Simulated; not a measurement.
# InSe/InSe (GaSe type bilayer): band gap by G0W0 on PBEsol, part 3 of 3

Aim: the quasiparticle gap of InSe/InSe (GaSe type bilayer), starting from PBEsol.

PBEsol, then G0W0 on it, plane waves, PAW. Known limits of the many-body steps: not at the basis limit; coarse mesh for a sheet; no spin-orbit coupling.

So far. Step 3 (The PBEsol band structure): The gap is indirect, with the least direct gap 0.06 eV higher. Step 4 (The quasiparticle correction): The gap on the mesh goes from 1.33 eV to 2.31 eV, a correction of +0.97 eV. Between the two edge states, bare exchange in place of the xc potential would open the gap by 5.12 eV, and correlation takes back 4.15 eV.

## Step 5: What spin-orbit coupling does to the gap

The many-body steps leave out spin-orbit coupling, so its effect is taken from a two-component run, with twice the bands.

This step: DFT, PBEsol with spin-orbit coupling, plane waves, PAW; PAW set soft_1.

input.yaml reads:

```yaml
crystal:
  lattice:
    - [3.9470669109, 0.0, 0.0]
    - [-1.9735334554, 3.4182602153, 0.0]
    - [0.0, 0.0, 51.7]
  atoms:
    - { symbol: In, position: [0.3333333333, 0.6666666667, 0.4407504161] }
    - { symbol: In, position: [0.3333333333, 0.6666666667, 0.3875115262] }
    - { symbol: Se, position: [0.6666666667, 0.3333333333, 0.4659187991] }
    - { symbol: Se, position: [0.6666666667, 0.3333333333, 0.3623337815] }
    - { symbol: In, position: [0.3333333333, 0.6666666667, 0.6124884738] }
    - { symbol: In, position: [0.3333333333, 0.6666666667, 0.5592495839] }
    - { symbol: Se, position: [0.6666666667, 0.3333333333, 0.6376662185] }
    - { symbol: Se, position: [0.6666666667, 0.3333333333, 0.5340812009] }
  periodic: [true, true, false]
kpoints:
  mp_grid: { grid: [6, 6, 1] }
  band_path:
    path:
      - [0.0, 0.0, 0.0]
      - [0.5, 0.0, 0.0]
      - [0.3333333333, 0.3333333333, 0.0]
      - [0.15, 0.0, 0.0]
    npoints: 1
hamiltonian:
  xc: pbesol
  pseudopotentials: { kind: paw_fr, paw: { folder: soft_1 }, xc_functional: pbe }
scf:
  occupations: { method: fixed }
  n_extra_bands: 12
magnetization:
  noncollinear: true
  spin_orbit: true
output:
  eigenvalues: true
  forces: true
  stress: true
```

Started as:

```sh
$ dft run input.yaml --threads 2 --pin off --max-ram 92160MiB --backend cuda --events-out ev --progress --plain --runs-dir out --devices 1 --max-vram 13GiB
```

Numbers of over 12 decimals in the logs are rounded to 6 here.

Log:

```text
[...]
GPUs: using 1 of 1 available (devices: 1).
[...]
non-collinear run that drives no moment, with spin-orbit: no starting moment large enough to seed its density (crystal.atoms[].spin), no starting occupations that ask for one, no magnetisation constraint and no magnetic field, so the semilocal B_xc is pinned to zero
[...]
GPU FFT provider: cuFFT
GPU libraries: cuBLAS 13.8.2, cuFFT 12.4.0, cuSOLVER 12.3.4
Crystal: 8 atoms, lattice volume = 697.542 Å³
Basis set: ecut = 420 eV, 13793 PW (Γ), exchange–correlation on 54×54×720 points (8 copies of the dense FFT grid, shifted against one another)
Bands: 128, of which v1, the nominal top of the filled ones, is band 116 counted from 1 (115 counted from 0)
Symmetry: 12 space group operations + 12 with time reversal
[...]
k-points: 7 of 36 (time reversal used)
Projection manifold: j_resolved (fully-relativistic pseudo-atomic orbitals)
[...]
GPU buffer pool allocated for 262440 grid points (all kernels)
[...]
SCF iter   1: F=—  HF=-43811.494947 eV  |F-HF|=—  |Δ(HF+E_count)|=         —  Δρ=1.66e-2  dr2=3.37e0  dr2_m=0.00e0 (ungated)  ethr=2.91e-3  |M|=0.00e0 ∫|m|=0.00e0 μB  |m|>n=0.0e0 m-floor=0.0e0 τ_xc=0.0e0  β_m=0.30  ⟨swp⟩=1.0  Hψ=5357  notcnv=0  defer=38
[...]
spin=Noncollinear: Resta preconditioning applied to the charge; magnetization (m_x, m_y, m_z) channels mix plain (no charge-response kernel on spin).
[...]
site 3: m = (+0.0000, +0.0000, +0.0000) μB, |m| = 0.0000 μB  (R = 1.08 Å)
  site 4: m = (+0.0000, +0.0000, +0.0000) μB, |m| = 0.0000 μB  (R = 1.08 Å)
  site 5: m = (+0.0000, +0.0000, +0.0000) μB, |m| = 0.0000 μB  (R = 1.08 Å)
  site 6: m = (+0.0000, +0.0000, +0.0000) μB, |m| = 0.0000 μB  (R = 1.08 Å)
  site 7: m = (+0.0000, +0.0000, +0.0000) μB, |m| = 0.0000 μB  (R = 1.08 Å)
Free energy (F): -43810.595871 eV
[...]
Internal energy: -43810.595871 eV  (E = F + TS)
E sigma→0 (E₀):  -43810.595871 eV
Fermi energy:    -5.708050 eV
[...]
--- Forces (eV/Å), atoms counted from 1 ---
  atom   1  In     0.00000000     0.00000000    -0.02628356
  atom   2  In     0.00000000     0.00000000    -0.03941382
  atom   3  Se    -0.00000000    -0.00000000    -0.01273517
  atom   4  Se    -0.00000000    -0.00000000    -0.05993974
  atom   5  In     0.00000000     0.00000000     0.03941382
  atom   6  In     0.00000000     0.00000000     0.02628356
  atom   7  Se     0.00000000    -0.00000000     0.05993974
  atom   8  Se    -0.00000000    -0.00000000     0.01273517
  max |Σ_I F_I| component: 2.86e-17 eV/Å
--- 2D stress c σ (N/m, compression-positive) ---
        2.274192      -0.000000       0.000000
       -0.000000       2.274192       0.000000
        0.000000       0.000000       0.000000
  P = ½ c Tr σ = 2.2742 N/m
--- Band table (eV; the first three rows and the last of 7) ---
  k-point 0: bands = [... 112 lower, -6.1198, -6.1198, -5.7347, -5.7347, -4.3883, -4.3883, -3.8866, -3.8866, ... 8 higher]
  k-point 1: bands = [... 112 lower, -6.2866, -6.2866, -5.7080, -5.7080, -3.3938, -3.3938, -3.0462, -3.0462, ... 8 higher]
  k-point 2: bands = [... 112 lower, -6.5449, -6.5449, -6.1614, -6.1614, -3.6759, -3.6759, -3.4054, -3.4054, ... 8 higher]
  k-point 6: bands = [... 112 lower, -7.1589, -7.0622, -7.0141, -6.9563, -3.6837, -3.6506, -3.4893, -3.4730, ... 8 higher]
[key lines of the parts left out:]
SCF converged after 11 iterations
Magnetization: |M| = 0.0000 μB,  M = (+0.0000, +0.0000, +0.0000) μB
```

Run time: 9 s. Hardware: 1 × NVIDIA H100 80GB HBM3 (shared by 6 runs) with 2 threads of AMD EPYC 7R13 (Zen 3), shared host; peak memory 1.4 GiB.

Numbers from this step:

| Property | Result |
| --- | --- |
| gap | 1.313 eV |
| valence top at | k = (0.150, 0.000, 0.000) |
| conduction bottom at | Γ |
| least direct gap | 1.346 eV |
| cell height | 51.70 Å |
| thickness between outer atoms | 14.23 Å |
| ionisation potential (top face) | 5.701 eV |
| electron affinity (top face) | 4.388 eV |

The gap stands −0.01 eV against PBEsol.

With spin-orbit coupling the PBEsol gap goes from 1.326 eV to 1.313 eV, a change of −0.013 eV, read at the same corners and edge points and on the mesh. Added to the G0W0 gap, 2.300 eV (2.305 eV on the mesh, less 0.005 eV for edges off it), it gives 2.287 eV.

## Step 6: Outcome

```json
{
 "PBEsol gap": "1.33 eV, indirect",
 "G0W0 gap on the mesh": "2.31 eV, from k = (0.000, 0.167, 0.000) to k = Γ",
 "G0W0 gap over the zone (rigid shift)": "2.30 eV",
 "with the spin-orbit change": "2.29 eV",
 "GW settings": "6×6×1 mesh, 1133 empty bands, screening to 80 eV, PAW set soft_1 files",
 "known limits": "not at the basis limit; coarse mesh for a sheet"
}
```

The correction moves the gap on the mesh from 1.33 eV to 2.31 eV (+0.97 eV): the valence edge shifts by −0.51 eV and the conduction edge by +0.47 eV on the run's own scale; in a sheet such absolute shifts are far from their band limit. Z is 0.75 and 0.78 at the edges, as usual for well-defined quasiparticles. The GW step took 2.2 min, about 15 times the 9 s of the PBEsol step. The run is at finite bands, cutoff and mesh; with a second rung (520 bands and 44 eV gave 2.27 eV, 1191 bands and 80 eV 2.31 eV), a line in one over the bands estimates the limit at 2.33 eV on this mesh. The mesh in the plane is coarse for a sheet; gap and any exciton binding can still move on denser ones.

[Paths, hosts, dates, memory and timing lines, banners, echoed tables and standing remarks are left out of the program output.]

[Logs are printed without paths, hosts, clocks, repeated set-up lines and the standing remarks that a program may print on its own settings, such as how far it seeks lower states.]

[Runs of the session that timed out or met a known fault of the program may be left out.]

[Cells called generated may have been cut or substituted from an entry of the Crystallography Open Database or the Materials Project.]

[Hosts, paths, dates, database ids (printed as entryN), source tags and the programs' standing remarks are cut or masked in the printed files.]
